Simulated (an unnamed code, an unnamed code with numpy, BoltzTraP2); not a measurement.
# Strain and the band edges of MgGeSe2 (invented, alpha-NaFeO2 type)

What does a small strain do to the gap and valleys of MgGeSe2 (invented, alpha-NaFeO2 type)? The cell was relaxed beforehand at this level; its volume lies 7.4 % over that of the starting entry.

Method: DFT PBEsol, scalar-relativistic, plane waves, PAW, in the unnamed code.

Most raw output is cut from this account.

## (1) Starting point

Symmetry: R-3m, No. 166, trigonal system. Conventional cell: a = 3.926 Å, b = 3.926 Å, c = 19.104 Å, α = 90.00°, β = 90.00°, γ = 120.00°. Mg has 6 Se at 2.74 Å nearest. Nearest to Ge lie 6 Se at 2.80 Å. Nearest to Se lie 3 Mg at 2.74 Å and 3 Ge at 2.80 Å. Farther neighbours and most contacts between anions are not listed.

Coordinates:

```cif
data_structure
_symmetry_space_group_name_H-M 'P 1'
_symmetry_Int_Tables_number 1
_cell_length_a 6.7594
_cell_length_b 6.7594
_cell_length_c 6.7594
_cell_angle_alpha 33.765
_cell_angle_beta 33.765
_cell_angle_gamma 33.765
_cell_volume 85.01
loop_
_atom_site_label
_atom_site_type_symbol
_atom_site_fract_x
_atom_site_fract_y
_atom_site_fract_z
_atom_site_occupancy
Mg1 Mg 0.00000 0.00000 0.00000 1
Ge2 Ge 0.50000 0.50000 0.50000 1
Se3 Se 0.25249 0.25249 0.25249 1
Se4 Se 0.74751 0.74751 0.74751 1
```

## (2) Tighter thresholds

The runs that follow take small differences, which need a base closer to rest than an ordinary relaxation gives.

Input file input.yaml:

```yaml
crystal:
  lattice:
    - [1.9630309203, 1.1333566002, 6.3680569626]
    - [-1.9630309203, 1.1333566002, 6.3680569626]
    - [0.0, -2.2667126906, 6.3680570533]
  atoms:
    - { symbol: Mg, position: [1.0, 0.0, 0.0] }
    - { symbol: Ge, position: [0.5, 0.5, 0.5] }
    - { symbol: Se, position: [0.2524865715, 0.2524865715, 0.2524865715] }
    - { symbol: Se, position: [0.7475134285, 0.7475134285, 0.7475134285] }
kpoints:
  mp_grid: { grid: [9, 9, 9] }
hamiltonian:
  xc: pbesol
scf:
  occupations: { method: fixed }
output:
  forces: true
  stress: true
  eigenvalues: true
relax:
  adjacent_minimum: "off"
  f_tol: 0.001
  max_steps: 60
  cell: { stress_tol: 0.01 }
```

Started as:

```sh
> dft run input.yaml --threads 2 --pin off --max-ram 5120MiB --backend cpu --events-out ev --progress --plain --runs-dir out
```

Wall time 12 s (2 threads of Arm Neoverse V2, shared host); peak memory 0.5 GiB; 24 s of CPU time.

Little changed from the start: no atom moved by 0.005 Å and no cell edge by 0.1 %.

This step gave:

```yaml
free_energy: -17016.7938 eV
pressure: -7.69e-5 GPa
energy_per_atom: -4254.1985 eV
volume_per_atom: 21.25 Å³
vbm_k: 0.4444, 0.4444, 0.4444
cbm_k: 0, 0, 0.4444
gap_on_the_ground_state_mesh: 0.8349 eV
direct_gap_on_the_ground_state_mesh: 1.001 eV
```

## (3) Effective masses

Central differences along 13 directions give the curvature at each extremum. Two step lengths are used, which the caption names.

input.yaml, the sections that differ from step 2:

```yaml
scf:
  occupations: { method: gaussian, width: 0.01 }
  n_extra_bands: 10
output:
  eigenvalues: true
  eigenstates:
    kpoints:
      - [0.0, 0.0, -0.5]
      - [0.002499409, -0.002499409, -0.5]
      - [0.001443034, 0.001443034, -0.502886068]
      - [0.008108062, 0.008108062, -0.491891938]
      - [0.002787728, -0.000746969, -0.502040758]
      - [0.000746969, -0.002787728, -0.497959242]
      - [0.007500614, 0.003965917, -0.494266734]
      - [-0.003965917, -0.007500614, -0.505733266]
      [... 257 more points cut here ...]
checkpoint:
  read: start.run
  write: ck
  compress: false
  write_wavefunctions: false
  write_every: 100000
# crystal, kpoints, hamiltonian: as in step 2
# relax: removed
```

Wall time 15 s (2 threads); peak memory 0.62 GiB.

This step gave:

```
gap                             : 0.7213 eV
least direct gap at the extrema : 0.947 eV
```

Principal masses from central differences at 0.008 and 0.03 1/Å; none where several bands meet, where no mass tensor could be fitted or where the gap at the point is too small for a parabola. Band extrema:

| band | point | k1 | k2 | k3 | valleys in the zone | degeneracy | E - E_VBM (eV) | direct gap there (eV) | m1 (m_e) | m2 (m_e) | m3 (m_e) | DOS mass of one valley (m_e) | conductivity mass (m_e) | non-parabolicity (1/eV) |
| --- | --- | --- | --- | --- | --- | --- | --- | --- | --- | --- | --- | --- | --- | --- |
| conduction | L | 0 | 0 | -0.5 | 3 | 1 | 0.7213 | 2.26 | 0.149 | 0.245 | 0.661 | 0.289 | 0.244 | - |
| conduction | (0.25,0.5,0.75) | 0.2511 | 0.5 | -0.2511 | 6 | 1 | 0.7832 | 2.525 | 0.183 | 0.289 | 0.379 | 0.272 | 0.259 | - |
| conduction | T | -0.5 | -0.5 | -0.5 | 1 | 1 | 0.947 | 0.947 | 0.141 | 0.141 | 0.777 | 0.249 | 0.194 | - |
| valence | T | -0.5 | -0.5 | -0.5 | 1 | 1 | 0 | 0.947 | - | - | - | - | - | - |
| valence | Γ-S_0 0.50 | 0 | 0.1707 | -0.1707 | 6 | 1 | -0.3473 | 2.411 | 0.17 | 0.53 | 1.79 | 0.544 | 0.361 | - |

The refined gap is 0.721 eV, 114 meV under the value on the ground-state mesh, which misses an extremum.

## (4) Strained cell: uniform, +0.5 %

Uniform scaling of the cell gives the volume potentials and the stiffness against it.

The cell differs from the one that the last finished run ended in (a 6.759 → 6.793 Å, b 6.759 → 6.793 Å, c 6.759 → 6.793 Å).

Input file input.yaml:

```yaml
crystal:
  lattice:
    - [1.9728460749, 1.1390233832, 6.3998972474]
    - [-1.9728460749, 1.1390233832, 6.3998972474]
    - [0.0, -2.2780462541, 6.3998973386]
  atoms:
    - { symbol: Mg, position: [1.0, 0.0, 0.0] }
    - { symbol: Ge, position: [0.5, 0.5, 0.5] }
    - { symbol: Se, position: [0.2524865715, 0.2524865715, 0.2524865715] }
    - { symbol: Se, position: [0.7475134285, 0.7475134285, 0.7475134285] }
kpoints:
  mp_grid: { grid: [6, 6, 6] }
hamiltonian:
  xc: pbesol
scf:
  occupations: { method: gaussian, width: 0.01 }
  n_extra_bands: 7
output:
  forces: true
  stress: true
  eigenvalues: true
  eigenstates:
    kpoints:
      - [0.0, 0.0, 0.5]
      - [0.0, 0.5, 0.0]
      - [0.5, 0.0, 0.0]
      - [-0.251125306, -0.499988056, 0.251147844]
      - [-0.251125306, 0.251147844, -0.499988056]
      - [-0.499988056, -0.251125306, 0.251147844]
      - [0.5, 0.5, 0.5]
      - [0.5, 0.5, 0.5]
  write_potential: true
  volumetric_format: npy
relax:
  adjacent_minimum: "off"
  f_tol: 0.002
  max_steps: 30
```

Wall time 9.7 s (2 threads); peak memory 0.42 GiB.

No atom moved by 0.005 Å in the relaxation.

From the run's Fermi level; bands 1 to 28 are filled. Levels at the listed points:

| k1 | k2 | k3 | band 26 (eV) | band 27 (eV) | band 28 (eV) | band 29 (eV) | band 30 (eV) | band 31 (eV) |
| --- | --- | --- | --- | --- | --- | --- | --- | --- |
| 0 | 0 | 0.5 | -3.384 | -2.761 | -1.876 | 0.3749 | 3.031 | 3.464 |
| 0 | 0.5 | 0 | -3.384 | -2.761 | -1.876 | 0.3749 | 3.031 | 3.464 |
| 0.5 | 0 | 0 | -3.384 | -2.761 | -1.876 | 0.3749 | 3.031 | 3.464 |
| -0.2511 | -0.5 | 0.2511 | -3.136 | -2.76 | -2.088 | 0.4375 | 3.168 | 3.22 |
| -0.2511 | 0.2511 | -0.5 | -3.136 | -2.76 | -2.088 | 0.4375 | 3.168 | 3.22 |
| -0.5 | -0.2511 | 0.2511 | -3.136 | -2.76 | -2.088 | 0.4375 | 3.168 | 3.22 |
| 0.5 | 0.5 | 0.5 | -1.783 | -1.783 | -0.3748 | 0.5713 | 1.912 | 1.912 |
| 0.5 | 0.5 | 0.5 | -1.783 | -1.783 | -0.3748 | 0.5713 | 1.912 | 1.912 |

The pressure is -0.94 GPa.

## (5) Strained cell: uniform, -0.5 %

The opposite sign, so that central differences cancel the even orders.

The cell differs from the one that the last finished run ended in (a 6.793 → 6.726 Å, b 6.793 → 6.726 Å, c 6.793 → 6.726 Å).

Edit input.yaml of step 4 so:

```diff
@@ -2,5 +2,5 @@
   lattice:
-    - [1.9728460749, 1.1390233832, 6.3998972474]
-    - [-1.9728460749, 1.1390233832, 6.3998972474]
-    - [0.0, -2.2780462541, 6.3998973386]
+    - [1.9532157657, 1.1276898172, 6.3362166778]
+    - [-1.9532157657, 1.1276898172, 6.3362166778]
+    - [0.0, -2.2553791272, 6.336216768]
   atoms:
```

Wall time 9.6 s (2 threads); peak memory 0.41 GiB.

Hardly anything moved in the relaxation; the energy changed by under 0.2 meV an atom.

From the run's Fermi level; bands 1 to 28 are filled. Levels at the listed points:

| k1 | k2 | k3 | band 26 (eV) | band 27 (eV) | band 28 (eV) | band 29 (eV) | band 30 (eV) | band 31 (eV) |
| --- | --- | --- | --- | --- | --- | --- | --- | --- |
| 0 | 0 | 0.5 | -3.532 | -2.887 | -1.926 | 0.3361 | 3.067 | 3.534 |
| 0 | 0.5 | 0 | -3.532 | -2.887 | -1.926 | 0.3361 | 3.067 | 3.534 |
| 0.5 | 0 | 0 | -3.532 | -2.887 | -1.926 | 0.3361 | 3.067 | 3.534 |
| -0.2511 | -0.5 | 0.2511 | -3.277 | -2.885 | -2.143 | 0.3994 | 3.213 | 3.267 |
| -0.2511 | 0.2511 | -0.5 | -3.277 | -2.885 | -2.143 | 0.3994 | 3.213 | 3.267 |
| -0.5 | -0.2511 | 0.2511 | -3.277 | -2.885 | -2.143 | 0.3994 | 3.213 | 3.267 |
| 0.5 | 0.5 | 0.5 | -1.867 | -1.867 | -0.3359 | 0.5982 | 1.896 | 1.896 |
| 0.5 | 0.5 | 0.5 | -1.867 | -1.867 | -0.3359 | 0.5982 | 1.896 | 1.896 |

The pressure is 1.01 GPa.

## (6) Strained cell: along x, +0.5 %

A stretch along x gives the potentials and stresses for that axis.

Edit input.yaml of step 5 so:

```diff
@@ -2,5 +2,5 @@
   lattice:
-    - [1.9532157657, 1.1276898172, 6.3362166778]
-    - [-1.9532157657, 1.1276898172, 6.3362166778]
-    - [0.0, -2.2553791272, 6.336216768]
+    - [1.9728460749, 1.1333566002, 6.3680569626]
+    - [-1.9728460749, 1.1333566002, 6.3680569626]
+    - [0.0, -2.2667126906, 6.3680570533]
   atoms:
```

Elapsed: 19 s, on 2 threads; peak memory 0.47 GiB.

Hardly anything moved in the relaxation; the energy changed by under 0.2 meV an atom.

From the run's Fermi level; bands 1 to 28 are filled. Levels at the listed points:

| k1 | k2 | k3 | band 26 (eV) | band 27 (eV) | band 28 (eV) | band 29 (eV) | band 30 (eV) | band 31 (eV) |
| --- | --- | --- | --- | --- | --- | --- | --- | --- |
| 0 | 0 | 0.5 | -3.452 | -2.82 | -1.896 | 0.352 | 3.047 | 3.498 |
| 0 | 0.5 | 0 | -3.413 | -2.784 | -1.866 | 0.3855 | 3.07 | 3.525 |
| 0.5 | 0 | 0 | -3.413 | -2.784 | -1.866 | 0.3855 | 3.07 | 3.525 |
| -0.2511 | -0.5 | 0.2511 | -3.16 | -2.776 | -2.093 | 0.4438 | 3.178 | 3.259 |
| -0.2511 | 0.2511 | -0.5 | -3.159 | -2.781 | -2.082 | 0.4487 | 3.214 | 3.268 |
| -0.5 | -0.2511 | 0.2511 | -3.16 | -2.776 | -2.093 | 0.4438 | 3.178 | 3.259 |
| 0.5 | 0.5 | 0.5 | -1.815 | -1.796 | -0.352 | 0.5833 | 1.9 | 1.927 |
| 0.5 | 0.5 | 0.5 | -1.815 | -1.796 | -0.352 | 0.5833 | 1.9 | 1.927 |

## (7) Strained cell: along x, -0.5 %

Edit input.yaml of step 6 so:

```diff
@@ -2,4 +2,4 @@
   lattice:
-    - [1.9728460749, 1.1333566002, 6.3680569626]
-    - [-1.9728460749, 1.1333566002, 6.3680569626]
+    - [1.9532157657, 1.1333566002, 6.3680569626]
+    - [-1.9532157657, 1.1333566002, 6.3680569626]
     - [0.0, -2.2667126906, 6.3680570533]
```

The job ended after 19 s (2 threads; peak memory 0.47 GiB; 37 s of CPU time).

No atom moved by 0.005 Å in the relaxation.

From the run's Fermi level; bands 1 to 28 are filled. Levels at the listed points:

| k1 | k2 | k3 | band 26 (eV) | band 27 (eV) | band 28 (eV) | band 29 (eV) | band 30 (eV) | band 31 (eV) |
| --- | --- | --- | --- | --- | --- | --- | --- | --- |
| 0 | 0 | 0.5 | -3.445 | -2.81 | -1.888 | 0.377 | 3.068 | 3.516 |
| 0 | 0.5 | 0 | -3.485 | -2.848 | -1.919 | 0.3429 | 3.044 | 3.489 |
| 0.5 | 0 | 0 | -3.485 | -2.848 | -1.919 | 0.3429 | 3.044 | 3.489 |
| -0.2511 | -0.5 | 0.2511 | -3.236 | -2.851 | -2.122 | 0.4102 | 3.212 | 3.252 |
| -0.2511 | 0.2511 | -0.5 | -3.236 | -2.847 | -2.133 | 0.4056 | 3.184 | 3.236 |
| -0.5 | -0.2511 | 0.2511 | -3.236 | -2.851 | -2.122 | 0.4102 | 3.212 | 3.252 |
| 0.5 | 0.5 | 0.5 | -1.837 | -1.817 | -0.3428 | 0.6022 | 1.899 | 1.926 |
| 0.5 | 0.5 | 0.5 | -1.837 | -1.817 | -0.3428 | 0.6022 | 1.899 | 1.926 |

## (8) Strained cell: along z, +0.5 %

A stretch along z gives the potentials and stresses for that axis.

The cell differs from the one that the last finished run ended in (a 6.757 → 6.789 Å, b 6.757 → 6.789 Å, c 6.759 → 6.789 Å).

Edit input.yaml of step 7 so:

```diff
@@ -2,5 +2,5 @@
   lattice:
-    - [1.9532157657, 1.1333566002, 6.3680569626]
-    - [-1.9532157657, 1.1333566002, 6.3680569626]
-    - [0.0, -2.2667126906, 6.3680570533]
+    - [1.9630309203, 1.1333566002, 6.3998972474]
+    - [-1.9630309203, 1.1333566002, 6.3998972474]
+    - [0.0, -2.2667126906, 6.3998973386]
   atoms:
```

It took 9.7 s on 2 threads; peak memory 0.42 GiB; 19 s of CPU time.

From the run's Fermi level; bands 1 to 28 are filled. Levels at the listed points:

| k1 | k2 | k3 | band 26 (eV) | band 27 (eV) | band 28 (eV) | band 29 (eV) | band 30 (eV) | band 31 (eV) |
| --- | --- | --- | --- | --- | --- | --- | --- | --- |
| 0 | 0 | 0.5 | -3.423 | -2.795 | -1.903 | 0.3608 | 3.027 | 3.451 |
| 0 | 0.5 | 0 | -3.423 | -2.795 | -1.903 | 0.3608 | 3.027 | 3.451 |
| 0.5 | 0 | 0 | -3.423 | -2.795 | -1.903 | 0.3608 | 3.027 | 3.451 |
| -0.2511 | -0.5 | 0.2511 | -3.206 | -2.826 | -2.118 | 0.407 | 3.188 | 3.208 |
| -0.2511 | 0.2511 | -0.5 | -3.206 | -2.826 | -2.118 | 0.407 | 3.188 | 3.208 |
| -0.5 | -0.2511 | 0.2511 | -3.206 | -2.826 | -2.118 | 0.407 | 3.188 | 3.208 |
| 0.5 | 0.5 | 0.5 | -1.799 | -1.799 | -0.3606 | 0.5956 | 1.916 | 1.916 |
| 0.5 | 0.5 | 0.5 | -1.799 | -1.799 | -0.3606 | 0.5956 | 1.916 | 1.916 |

## (9) Strained cell: along z, -0.5 %

The cell differs from the one that the last finished run ended in (a 6.789 → 6.729 Å, b 6.789 → 6.729 Å, c 6.789 → 6.729 Å, α 33.6 → 33.9°, β 33.6 → 33.9°, γ 33.6 → 33.9°).

Edit input.yaml of step 8 so:

```diff
@@ -2,5 +2,5 @@
   lattice:
-    - [1.9630309203, 1.1333566002, 6.3998972474]
-    - [-1.9630309203, 1.1333566002, 6.3998972474]
-    - [0.0, -2.2667126906, 6.3998973386]
+    - [1.9630309203, 1.1333566002, 6.3362166778]
+    - [-1.9630309203, 1.1333566002, 6.3362166778]
+    - [0.0, -2.2667126906, 6.336216768]
   atoms:
```

Wall time 9.6 s (2 threads); peak memory 0.41 GiB.

From the run's Fermi level; bands 1 to 28 are filled. Levels at the listed points:

| k1 | k2 | k3 | band 26 (eV) | band 27 (eV) | band 28 (eV) | band 29 (eV) | band 30 (eV) | band 31 (eV) |
| --- | --- | --- | --- | --- | --- | --- | --- | --- |
| 0 | 0 | 0.5 | -3.491 | -2.852 | -1.899 | 0.3512 | 3.072 | 3.547 |
| 0 | 0.5 | 0 | -3.491 | -2.852 | -1.899 | 0.3512 | 3.072 | 3.547 |
| 0.5 | 0 | 0 | -3.491 | -2.852 | -1.899 | 0.3512 | 3.072 | 3.547 |
| -0.2511 | -0.5 | 0.2511 | -3.205 | -2.817 | -2.112 | 0.4314 | 3.194 | 3.28 |
| -0.2511 | 0.2511 | -0.5 | -3.205 | -2.817 | -2.112 | 0.4314 | 3.194 | 3.28 |
| -0.5 | -0.2511 | 0.2511 | -3.205 | -2.817 | -2.112 | 0.4314 | 3.194 | 3.28 |
| 0.5 | 0.5 | 0.5 | -1.85 | -1.85 | -0.3511 | 0.5738 | 1.893 | 1.893 |
| 0.5 | 0.5 | 0.5 | -1.85 | -1.85 | -0.3511 | 0.5738 | 1.893 | 1.893 |

## (10) Deformation potentials

Levels of different cells share no zero. Differences between bands need none; single edges are taken against a deep semicore band.

This step: DFT PBEsol, scalar-relativistic, plane waves, PAW (unnamed code with numpy post-processing).

Numbers from this step:

```yaml
modulus_for_uniform_scaling_voigt: 65.1 GPa
conduction_volume_potential: 1.37 eV, from the deepest semicore band
valence_volume_potential: -1.221 eV, from the deepest semicore band
longitudinal_constants: 116.5, 116.5, 102.1 GPa, along x, y and z of the run's Cartesian frame, ions relaxed
effective_acoustic_potentials: 2.84, 1.45 eV, electrons and holes, as the scattering model takes them: the volume part, with a shear part where a uniaxial potential or b and d were obtained; below cubic symmetry the r.m.s. over the strain directions that were run, each counted once
bulk_modulus: 65.1 GPa
volume_deformation_potential_of_the_gap: 2.591 eV, dE_gap/dlnV
pressure_coefficient_of_the_gap: -39.5 meV/GPa
```

Central differences at +-0.005; hydro per unit volume strain; mean over a degenerate set; potential at the nuclei: smooth potential under a Gaussian of 0.2 Å, mean over atoms; neither reference gives absolute potentials. Deformation, by row:

| strain | band | point | kx (Å⁻¹) | ky (Å⁻¹) | kz (Å⁻¹) | dE/d(strain), from the electrostatic potential at the nuclei (eV) | the same from the deepest semicore band (eV) | lowest branch less the mean (eV) | highest branch less the mean (eV) |
| --- | --- | --- | --- | --- | --- | --- | --- | --- | --- |
| hydro | conduction | L | 0 | 0.924 | -0.164 | - | 1.37 | - | - |
| hydro | conduction | (0.25,0.5,0.75) | 0.398 | 0.69 | -0.493 | - | 1.347 | - | - |
| hydro | conduction | T | 0 | 0 | -0.493 | - | -0.825 | - | - |
| hydro | valence | T | 0 | 0 | -0.493 | - | -1.221 | - | - |
| xx | conduction | L | 0 | 0.924 | -0.164 | - | -3.592 | - | - |
| xx | conduction | L | 0.8 | -0.462 | -0.164 | - | 3.169 | - | - |
| xx | conduction | (0.25,0.5,0.75) | 0.398 | 0.69 | -0.493 | - | 2.262 | - | - |
| xx | conduction | (0.25,0.5,0.75) | 0.797 | 0 | -0.493 | - | 3.211 | - | - |
| xx | conduction | T | 0 | 0 | -0.493 | - | -2.983 | - | - |
| xx | valence | T | 0 | 0 | -0.493 | - | -2.017 | - | - |
| zz | conduction | L | 0 | 0.924 | -0.164 | - | 2.278 | - | - |
| zz | conduction | (0.25,0.5,0.75) | 0.398 | 0.69 | -0.493 | - | -1.115 | - | - |
| zz | conduction | T | 0 | 0 | -0.493 | - | 3.499 | - | - |
| zz | valence | T | 0 | 0 | -0.493 | - | 0.374 | - | - |

One per cent more volume, by uniform scaling, moves the gap of 0.72 eV by +26 meV.

## (11) Summary of results

| Item | Value |
| --- | --- |
| modulus for uniform scaling (Voigt) | 65.1 GPa |
| conduction volume potential | 1.37 eV, from the deepest semicore band |
| valence volume potential | -1.221 eV, from the deepest semicore band |
| longitudinal constants | 116.5, 116.5, 102.1 GPa, along x, y and z of the run's Cartesian frame, ions relaxed |
| effective acoustic potentials | 2.84, 1.45 eV, electrons and holes, as the scattering model takes them: the volume part, with a shear part where a uniaxial potential or b and d were obtained; below cubic symmetry the r.m.s. over the strain directions that were run, each counted once |
| bulk modulus | 65.1 GPa |
| volume deformation potential of the gap | 2.591 eV, dE_gap/dlnV |
| pressure coefficient of the gap | -39.5 meV/GPa |

In words: The gap changes by 2.59 eV per unit of uniform volume strain, and by -40 meV per GPa of hydrostatic pressure. Uniform shrinking of the cell narrows the gap. Differences between bands need no reference. Shifts of a single edge depend on the reference, and the one used here is not absolute. Spin–orbit coupling is left out, which can shift and split bands of the heavier elements. The structure was built on a prototype and is not known to exist; its stability against other structures was not tested.

[Launcher and loader lines and one remark on files are left out of these logs.]

[Logs are printed without paths, hosts, clocks, repeated set-up lines and the standing remarks that a program may print on its own settings, such as how far it seeks lower states.]

[Hosts, paths, dates, database ids (printed as entryN), source tags and the programs' standing remarks are cut or masked in the printed files.]
